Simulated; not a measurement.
**Simulated STM of Ni monolayer on Cu(100), started antiferromagnetic**

Aim: Tersoff-Hamann images and vacuum spectra of Ni monolayer on Cu(100), started antiferromagnetic.

Calculated with an electronic-structure code; plane-wave DFT, PBE, built-in PAW, in the first sound run; inputs show where later runs differ.

This is a report of a sequence of runs, with most program output left out.

## 1. Set-up

The cell holds 10 atoms: 8 Cu and 2 Ni. Its edges and angles: a = 3.610 Å, b = 3.610 Å, c = 24.154 Å, α = 90.0°, β = 90.0°, γ = 90.0°. Vacuum lies along c.

## 2. Relaxing the slab

The structure is relaxed first, because levels and dipoles at a surface follow the positions of the outer atoms.

input.yaml

```yaml
crystal:
  lattice:
    - [3.61, 0.0, 0.0]
    - [0.0, 3.61, 0.0]
    - [0.0, 0.0, 24.1543636364]
  atoms:
    - { symbol: Cu, position: [0.0, 0.0, 0.3519032887] }
    - { symbol: Cu, position: [0.5, 0.5, 0.3519032887] }
    - { symbol: Cu, position: [0.0, 0.5, 0.4266309871] }
    - { symbol: Cu, position: [0.5, 0.0, 0.4266309871] }
    - { symbol: Cu, position: [0.0, 0.0, 0.5013586854] }
    - { symbol: Cu, position: [0.5, 0.5, 0.5013586854] }
    - { symbol: Cu, position: [0.0, 0.5, 0.5760863838] }
    - { symbol: Cu, position: [0.5, 0.0, 0.5760863838] }
    - { symbol: Ni, position: [0.0, 0.0, 0.6480967113], spin: 3.0 }
    - { symbol: Ni, position: [0.5, 0.5, 0.6480967113], spin: -3.0 }
magnetization:
  spin_polarized: true
kpoints:
  mp_grid: { grid: [8, 8, 1] }
hamiltonian:
  xc: pbe
scf:
  occupations: { method: fermi_dirac, width: 0.1 }
  convergence: { dr2_threshold: 1.0e-08 }
efield:
  axis: 3
  dipole_correction: true
  ramp_position: 0.97
  ramp_width: 0.06
relax:
  f_tol: 0.015
  max_steps: 90
  constraints: [{ sites: [0, 1, 2, 3] }]
output:
  write_potential: true
  write_density: true
  volumetric_format: npy
```

The run is started by

```sh
$ dft run input.yaml --threads 4 --pin off --max-ram 6144MiB --backend cpu --events-out ev --progress --plain --runs-dir out
```

Wall time 3 min (4 threads of Arm Neoverse V2, shared host); peak memory 1.5 GiB; 12 min of CPU time.

Step by step:

| step | energy less that of the first step (eV) | largest force component (eV/Å) |
| --- | --- | --- |
| 1 | 0.0000 | 0.1805 |
| 2 | -0.0046 | 0.1141 |
| 3 | -0.0076 | 0.0032 |

Forces are held to the 8 operations that the run works with; a distortion that breaks them can't arise in this run.

The atoms that moved most (Å):

| atom | dx | dy | dz | length |
| --- | --- | --- | --- | --- |
| Cu7 | 0.000 | 0.000 | 0.059 | 0.059 |
| Cu8 | 0.000 | 0.000 | 0.059 | 0.059 |
| Ni10 | 0.000 | 0.000 | 0.046 | 0.046 |
| Ni9 | 0.000 | 0.000 | 0.046 | 0.046 |
| Cu6 | 0.000 | 0.000 | 0.025 | 0.025 |
| Cu5 | 0.000 | 0.000 | 0.025 | 0.025 |

Numbers from this step:

* energy at zero smearing: -64677.5815 eV
* total moment: -1.158 μB
* work function, upper face: 4.893 eV
* work function, lower face: 4.556 eV
* dipole along the normal: -0.02422 e·Å
* step between the vacuum levels: 0.3363 eV

Site moment by atom:

| atom | site moment (μB) |
| --- | --- |
| Cu1 | -0.002 |
| Cu2 | -0.002 |
| Cu3 | -0.004 |
| Cu4 | -0.004 |
| Cu5 | 0.001 |
| Cu6 | 0.001 |
| Cu7 | -0.019 |
| Cu8 | -0.019 |
| Ni9 | -0.575 |
| Ni10 | -0.575 |

The relaxation took 3 steps and lowered the energy by 0.0076 eV; the largest force on the free atoms ends at 0.0032 eV/Å.

The work function of the upper face is 4.89 eV.

## 3. Band densities for the images

This step: plane-wave DFT, PBE, built-in PAW; Tersoff-Hamann images.

In the Tersoff-Hamann model the current follows the density of the states between the Fermi level and the bias, at the tip's place. That density is a faint tail, so the mesh is dense, empty bands are added and converged tightly, and narrow windows give the spectrum.

input.yaml

```yaml
crystal:
  lattice:
    - [3.61, 0.0, 0.0]
    - [0.0, 3.61, 0.0]
    - [0.0, 0.0, 24.1543636364]
  atoms:
    - { symbol: Cu, position: [0.0, 0.0, 0.3519032887] }
    - { symbol: Cu, position: [0.5, 0.5, 0.3519032887] }
    - { symbol: Cu, position: [0.0, 0.5, 0.4266309871] }
    - { symbol: Cu, position: [0.5, 0.0, 0.4266309871] }
    - { symbol: Cu, position: [0.0, 0.0, 0.5024055182] }
    - { symbol: Cu, position: [0.5, 0.5, 0.5024055192] }
    - { symbol: Cu, position: [0.0, 0.5, 0.5785093187] }
    - { symbol: Cu, position: [0.5, 0.0, 0.5785093187] }
    - { symbol: Ni, position: [0.0, 0.0, 0.6500119368], spin: 3.0 }
    - { symbol: Ni, position: [0.5, 0.5, 0.6500119668], spin: -3.0 }
magnetization:
  spin_polarized: true
kpoints:
  mp_grid: { grid: [16, 16, 1] }
hamiltonian:
  xc: pbe
scf:
  occupations: { method: fermi_dirac, width: 0.05 }
  convergence: { dr2_threshold: 1.0e-09 }
  n_extra_bands: 22
efield:
  axis: 3
  dipole_correction: true
  ramp_position: 0.97
  ramp_width: 0.06
output:
  band_densities:
    - { e_range: [-0.2, 0] }
    - { e_range: [-0.7, 0] }
    - { e_range: [-1.5, 0] }
    - { e_range: [0, 0.2] }
    - { e_range: [0, 0.7] }
    - { e_range: [0, 1.5] }
    - { e_range: [-2.0, -1.8] }
    - { e_range: [-1.8, -1.6] }
    - { e_range: [-1.6, -1.4] }
    - { e_range: [-1.4, -1.2] }
    - { e_range: [-1.2, -1.0] }
    - { e_range: [-1.0, -0.8] }
    - { e_range: [-0.8, -0.6] }
    - { e_range: [-0.6, -0.4] }
    - { e_range: [-0.4, -0.2] }
    - { e_range: [0.2, 0.4] }
    - { e_range: [0.4, 0.6] }
    - { e_range: [0.6, 0.8] }
    - { e_range: [0.8, 1.0] }
    - { e_range: [1.0, 1.2] }
    - { e_range: [1.2, 1.4] }
    - { e_range: [1.4, 1.6] }
    - { e_range: [1.6, 1.8] }
    - { e_range: [1.8, 2.0] }
  band_residual_tolerance: 0.0001
  dos: { projected: true, e_range: [-5, 4] }
  write_potential: true
  write_density: true
  volumetric_format: npy
```

Elapsed: 4.3 min, on 4 threads; peak memory 3.4 GiB.

Numbers from this step:

* energy at zero smearing: -64677.5999 eV
* total moment: 1.085 μB
* work function, upper face: 4.900 eV
* work function, lower face: 4.529 eV
* dipole along the normal: -0.02668 e·Å
* decay constant at -0.2 V: 1.243 Å⁻¹
* decay constant at -0.7 V: 1.239 Å⁻¹
* decay constant at -1.5 V: 1.268 Å⁻¹
* decay constant at +0.2 V: 1.182 Å⁻¹
* decay constant at +0.7 V: 1.113 Å⁻¹
* decay constant at +1.5 V: 1.068 Å⁻¹
* step between the vacuum levels: 0.3705 eV

Tip height over the top atom over a1 and a2. Constant current at the density 2.362e-04 e/Å^3, sample bias +0.7 V.

Ten even steps from '0' (2.977 Å) to '9' (3.021 Å):
```
9998765432100001234567899
9998765432100001234567899
8887765432211112234567788
7777665443222222344566777
6666655544333333445556666
5555555555555555555555555
4444455555566665555554444
2333445566777777665544333
1222345567788887765543222
0112235577889988775532211
0001235678899998876532100
0001235678999999876532100
0001235678999999876532100
0001235678899998876532100
0112235577889988775532211
1222345567788887765543222
2333445566777777665544333
4444455555566665555554444
5555555555555555555555555
6666655544333333445556666
7777665443222222344566777
8887765432211112234567788
9998765432100001234567899
9998765432100001234567899
9998765421000000124567899
```
Columns: a1 from 0 to 0.96; rows upwards: a2 from 0 to 0.96.

Tip height over the top atom over a1 and a2. Constant current at the density 2.531e-04 e/Å^3, sample bias -0.7 V.

Ten even steps from '0' (2.93 Å) to '9' (3.06 Å):
```
9998765432100001234567899
9988765432110011234567889
8887765432211112234567788
7777655433222222334556777
6666555444333333444555666
5555554444445544444455555
4444444555566665555444444
3333344556677776655443333
2222344567788887765443222
1112234567889988765432211
0011234678899998876432110
0001235678999999876532100
0001235678999999876532100
0011234678899998876432110
1112234567889988765432211
2222344567788887765443222
3333344556677776655443333
4444444555566665555444444
5555554444445544444455555
6666555444333333444555666
7777655433222222334556777
8887765432211112234567788
9988765432110011234567889
9998765432100001234567899
9998765432100001234567899
```
Columns: a1 from 0 to 0.96; rows upwards: a2 from 0 to 0.96.

Tip height over the top atom over a1 and a2. Constant current at the density 2.151e-04 e/Å^3, sample bias -0.7 V, tip polarisation 0.4 along the up spin.

Ten even steps from '0' (2.93 Å) to '9' (3.06 Å):
```
9998765431100001134567899
9988765432100001234567889
8887765432211112234567788
7777655433222222334556777
6666554444333333444455666
5555544444444444444445555
4444444555566665555444444
3333344556677776655443333
1122344567788887765443221
0112234567889988765432211
0001234678899998876432100
0001234678999999876432100
0001234678999999876432100
0001234678899998876432100
0112234567889988765432211
1122344567788887765443221
3333344556677776655443333
4444444555566665555444444
5555544444444444444445555
6666554444333333444455666
7777655433222222334556777
8887765432211112234567788
9988765432100001234567889
9998765431100001134567899
9998765431000000134567899
```
Columns: a1 from 0 to 0.96; rows upwards: a2 from 0 to 0.96.

Tip height over the top atom over a1 and a2. Constant current at the density 5.310e-04 e/Å^3, sample bias -1.5 V, tip polarisation 0.4 along the up spin.

Ten even steps from '_' (2.965 Å) to '@' (3.032 Å):
```
@@@@@@%%##**++==--::..________..::--==++**##%%@@@@
@@@@%%%%##**++==--::....____....::--==++**##%%%%@@
%%%%%%####**++==--::::........::::--==++**####%%%%
########**++++====--::::::::::::--====++++**######
********++++++======------------======++++++******
++++++++++++++++====================++++++++++++++
============++++++++++********++++++++++==========
::------======++++****########****++++======------
..::::::--====++**####%%%%%%%%####**++====--::::::
......::::--==++**##%%%%@@@@%%%%##**++==--::::....
____....::--==**##%%%%@@@@@@@@%%%%##**==--::....__
______..::--==**##%%@@@@@@@@@@@@%%##**==--::..____
______..::--==**##%%@@@@@@@@@@@@%%##**==--::..____
____....::--==**##%%%%@@@@@@@@%%%%##**==--::....__
......::::--==++**##%%%%@@@@%%%%##**++==--::::....
..::::::--====++**####%%%%%%%%####**++====--::::::
::------======++++****########****++++======------
============++++++++++********++++++++++==========
++++++++++++++++====================++++++++++++++
********++++++======------------======++++++******
########**++++====--::::::::::::--====++++**######
%%%%%%####**++==--::::........::::--==++**####%%%%
@@@@%%%%##**++==--::....____....::--==++**##%%%%@@
@@@@@@%%##**++==--::..________..::--==++**##%%@@@@
@@@@@@%%##**++==::....________....::==++**##%%@@@@
```
Columns: a1 from 0 to 0.96; rows upwards: a2 from 0 to 0.96.

Density over a1 and a2. Constant height 5 Å over the top atom, sample bias -0.7 V.

Values in units of 1e-6 e/Å³, 12 rows by 16 columns, each cell a mean:
```
1.8 1.8 1.8 1.8 1.8 1.8 1.8 1.8 1.8 1.8 1.8 1.8 1.8 1.8 1.8 1.8
1.8 1.8 1.8 1.8 1.8 1.8 1.8 1.8 1.8 1.8 1.8 1.8 1.8 1.8 1.8 1.8
1.8 1.8 1.8 1.8 1.8 1.8 1.8 1.8 1.8 1.8 1.8 1.8 1.8 1.8 1.8 1.8
1.8 1.8 1.8 1.8 1.8 1.8 1.8 1.8 1.8 1.8 1.8 1.8 1.8 1.8 1.8 1.8
1.8 1.8 1.8 1.8 1.8 1.8 1.8 1.8 1.8 1.8 1.8 1.8 1.8 1.8 1.8 1.8
1.7 1.8 1.8 1.8 1.8 1.8 1.8 1.8 1.8 1.8 1.8 1.8 1.8 1.8 1.8 1.8
1.8 1.8 1.8 1.8 1.8 1.8 1.8 1.8 1.8 1.8 1.8 1.8 1.8 1.8 1.8 1.8
1.8 1.8 1.8 1.8 1.8 1.8 1.8 1.8 1.8 1.8 1.8 1.8 1.8 1.8 1.8 1.8
1.8 1.8 1.8 1.8 1.8 1.8 1.8 1.8 1.8 1.8 1.8 1.8 1.8 1.8 1.8 1.8
1.8 1.8 1.8 1.8 1.8 1.8 1.8 1.8 1.8 1.8 1.8 1.8 1.8 1.8 1.8 1.8
1.8 1.8 1.8 1.8 1.8 1.8 1.8 1.8 1.8 1.8 1.8 1.8 1.8 1.8 1.8 1.8
1.8 1.8 1.8 1.8 1.8 1.8 1.8 1.8 1.7 1.8 1.8 1.8 1.8 1.8 1.8 1.8
```
Columns: a1 from 0 to 0.96; rows upwards: a2 from 0 to 0.96.

Local density of states 4 A over the top atom against energy, zero at the Fermi level; values in e/(Å³ eV):

| energy (eV) | mean over the cell | over the first top atom | over the second top atom | over Ni (atom 9) | over Cu (atom 7) |
| --- | --- | --- | --- | --- | --- |
| -1.90 | 1.2e-6 | 1.1e-6 | 1.1e-6 | 1.1e-6 | 1.3e-6 |
| -1.70 | 2.7e-6 | 2.4e-6 | 2.4e-6 | 2.4e-6 | 3.0e-6 |
| -1.50 | 1.0e-5 | 8.9e-6 | 8.9e-6 | 8.9e-6 | 1.1e-5 |
| -1.30 | 7.2e-6 | 6.2e-6 | 6.2e-6 | 6.2e-6 | 8.1e-6 |
| -1.10 | 4.3e-5 | 4.2e-5 | 4.2e-5 | 4.2e-5 | 4.3e-5 |
| -0.90 | 2.9e-5 | 2.9e-5 | 2.9e-5 | 2.9e-5 | 2.8e-5 |
| -0.70 | 7.7e-5 | 7.9e-5 | 7.9e-5 | 7.9e-5 | 7.5e-5 |
| -0.50 | 2.2e-5 | 2.3e-5 | 2.3e-5 | 2.3e-5 | 2.0e-5 |
| -0.30 | 2.2e-5 | 2.4e-5 | 2.4e-5 | 2.4e-5 | 2.0e-5 |
| -0.10 | 1.9e-5 | 2.0e-5 | 2.0e-5 | 2.0e-5 | 1.8e-5 |
| 0.10 | 1.9e-5 | 1.9e-5 | 1.9e-5 | 1.9e-5 | 1.8e-5 |
| 0.30 | 4.6e-5 | 4.6e-5 | 4.7e-5 | 4.6e-5 | 4.6e-5 |
| 0.50 | 4.7e-5 | 4.7e-5 | 4.7e-5 | 4.7e-5 | 4.6e-5 |
| 0.70 | 3.0e-5 | 3.1e-5 | 3.1e-5 | 3.1e-5 | 3.0e-5 |
| 0.90 | 7.5e-5 | 7.7e-5 | 7.7e-5 | 7.7e-5 | 7.4e-5 |
| 1.10 | 5.0e-5 | 5.1e-5 | 5.1e-5 | 5.1e-5 | 4.9e-5 |
| 1.30 | 6.5e-5 | 6.5e-5 | 6.5e-5 | 6.5e-5 | 6.5e-5 |
| 1.50 | 1.4e-4 | 1.5e-4 | 1.5e-4 | 1.5e-4 | 1.4e-4 |
| 1.70 | 1.2e-4 | 1.2e-4 | 1.2e-4 | 1.2e-4 | 1.1e-4 |
| 1.90 | 3.0e-4 | 3.0e-4 | 3.0e-4 | 3.0e-4 | 3.0e-4 |

Table of spin polarisation of the vacuum states at 4 A by energy, zero at the Fermi level:

| energy (eV) | mean over the cell | over the first top atom | over the second top atom | over Ni (atom 9) | over Cu (atom 7) |
| --- | --- | --- | --- | --- | --- |
| -1.90 | 0.00784 | -0.0629 | -0.0616 | -0.0629 | 0.0608 |
| -1.70 | 0.373 | 0.320 | 0.321 | 0.320 | 0.412 |
| -1.50 | 0.702 | 0.679 | 0.679 | 0.679 | 0.720 |
| -1.30 | 0.0477 | 0.0984 | 0.0976 | 0.0984 | 0.00432 |
| -1.10 | 0.294 | 0.345 | 0.345 | 0.345 | 0.247 |
| -0.90 | 0.626 | 0.676 | 0.675 | 0.676 | 0.582 |
| -0.70 | -0.692 | -0.665 | -0.665 | -0.665 | -0.719 |
| -0.50 | -0.131 | -0.129 | -0.129 | -0.129 | -0.129 |
| -0.30 | -0.319 | -0.362 | -0.361 | -0.362 | -0.272 |
| -0.10 | 0.00367 | -0.0333 | -0.0327 | -0.0333 | 0.0384 |
| 0.10 | -0.451 | -0.466 | -0.466 | -0.466 | -0.435 |
| 0.30 | 0.155 | 0.163 | 0.163 | 0.163 | 0.147 |
| 0.50 | 0.193 | 0.181 | 0.181 | 0.181 | 0.206 |
| 0.70 | -0.146 | -0.127 | -0.128 | -0.127 | -0.165 |
| 0.90 | -0.0569 | -0.0590 | -0.0589 | -0.0590 | -0.0548 |
| 1.10 | -0.0434 | -0.0592 | -0.0589 | -0.0592 | -0.0276 |
| 1.30 | 0.165 | 0.172 | 0.172 | 0.172 | 0.158 |
| 1.50 | -0.0702 | -0.0730 | -0.0729 | -0.0730 | -0.0676 |
| 1.70 | 0.0791 | 0.0809 | 0.0809 | 0.0809 | 0.0772 |
| 1.90 | -0.0395 | -0.0399 | -0.0398 | -0.0399 | -0.0391 |

States from 0 to 0.7 eV. Table of planar mean of the window's density by height over the top atom:

| height over the top atom (Å) | planar mean of the window's density (e/Å³) |
| --- | --- |
| 1.50 | 0.00512 |
| 1.75 | 0.00319 |
| 2.00 | 0.00193 |
| 2.25 | 0.00116 |
| 2.50 | 6.9e-4 |
| 2.75 | 4.0e-4 |
| 3.00 | 2.4e-4 |
| 3.25 | 1.4e-4 |
| 3.50 | 8.0e-5 |
| 3.75 | 4.6e-5 |
| 4.00 | 2.6e-5 |
| 4.25 | 1.5e-5 |
| 4.50 | 8.5e-6 |
| 4.75 | 4.9e-6 |
| 5.00 | 2.8e-6 |
| 5.25 | 1.6e-6 |
| 5.50 | 8.9e-7 |
| 5.75 | 5.1e-7 |
| 6.00 | 2.9e-7 |
| 6.25 | 1.7e-7 |
| 6.50 | 9.6e-8 |
| 6.75 | 5.6e-8 |

Projected DOS per atom over height of the atomic layer and energy from the Fermi level. Layers: Cu2 Cu2 Cu2 Cu2 Ni2 from below.

Ten even steps from '_' (0.06 states/eV) to '@' (5.41 states/eV), each cell a mean:
```
__________
__________
__________
__________
__________
__________
__________
__________
__________
________--
________**
______..@@
..__..::##
@@**++==++
@@++**==--
%%++++++..
++**%%**..
--++++**..
::==--++__
::++==++..
__::::::__
__......__
```
Columns: height of the atomic layer (Å) from 8.5 to 15.7; rows upwards: energy from the Fermi level (eV) from -4.97 to 3.92.

Site moment by atom:

| atom | site moment (μB) |
| --- | --- |
| Cu1 | 0.001 |
| Cu2 | 0.001 |
| Cu3 | 0.001 |
| Cu4 | 0.001 |
| Cu5 | -0.003 |
| Cu6 | -0.003 |
| Cu7 | 0.015 |
| Cu8 | 0.015 |
| Ni9 | 0.557 |
| Ni10 | 0.557 |

Spin density in the ca plane at fractional y = 0.000, with atoms of Cu and Ni within 0.2 Å of it.

Ten even steps from '0' (0.0 e/Å³) to '9' (1.4 e/Å³), each cell a mean:
```
00000000000000000000000164000000000000000000
00000000000000000000000000000000000000000000
00000000000000000000000000000000000000000000
00000000000000000000000000000000000000000000
00000000000000000000000000000000000000000000
00000000000000000000000000000000000000000000
00000000000000000000000000000000000000000000
00000000000000000000000021000000000000000000
00000000000000000000000196000000000000000000
```
Columns run along c (16.0 Å, from fractional 0.28 to 0.95 of the cell), rows up along a (3.6 Å). Atoms in or near the plane, at fractional coordinates: Cu at (0.35, 0.00), Cu at (0.43, 0.50), Cu at (0.50, 0.00), Cu at (0.58, 0.50), Ni at (0.65, 0.00).

Band density in the ca plane at fractional y = 0.000, with atoms of Cu and Ni within 0.2 Å of it.

Values in units of 1e-1 Å⁻³, 5 rows by 16 columns, each cell a mean:
```
0.0 0.2 0.1 0.0 0.0 0.2 0.0 0.0 2.3 2.8 0.1 0.0 0.0 0.0 0.0 0.0
0.0 0.0 0.0 0.1 0.0 0.0 0.1 0.2 0.1 0.1 0.0 0.0 0.0 0.0 0.0 0.0
0.0 0.0 0.0 0.4 0.1 0.0 0.1 1.1 0.0 0.0 0.0 0.0 0.0 0.0 0.0 0.0
0.0 0.0 0.0 0.0 0.0 0.0 0.0 0.1 0.2 0.2 0.0 0.0 0.0 0.0 0.0 0.0
0.0 0.3 0.1 0.0 0.0 0.4 0.0 0.0 4.2 5.0 0.1 0.0 0.0 0.0 0.0 0.0
```
Columns run along c (16.0 Å, from fractional 0.28 to 0.95 of the cell), rows up along a (3.6 Å). Atoms in or near the plane, at fractional coordinates: Cu at (0.35, 0.00), Cu at (0.43, 0.50), Cu at (0.50, 0.00), Cu at (0.58, 0.50), Ni at (0.65, 0.00).

(Continued in part 2 of 2.)

[Logs are printed without paths, hosts, clocks, repeated set-up lines and the standing remarks that a program may print on its own settings, such as how far it seeks lower states.]

[Hosts, paths, dates, database ids (printed as entryN), source tags and the programs' standing remarks are cut or masked in the printed files.]
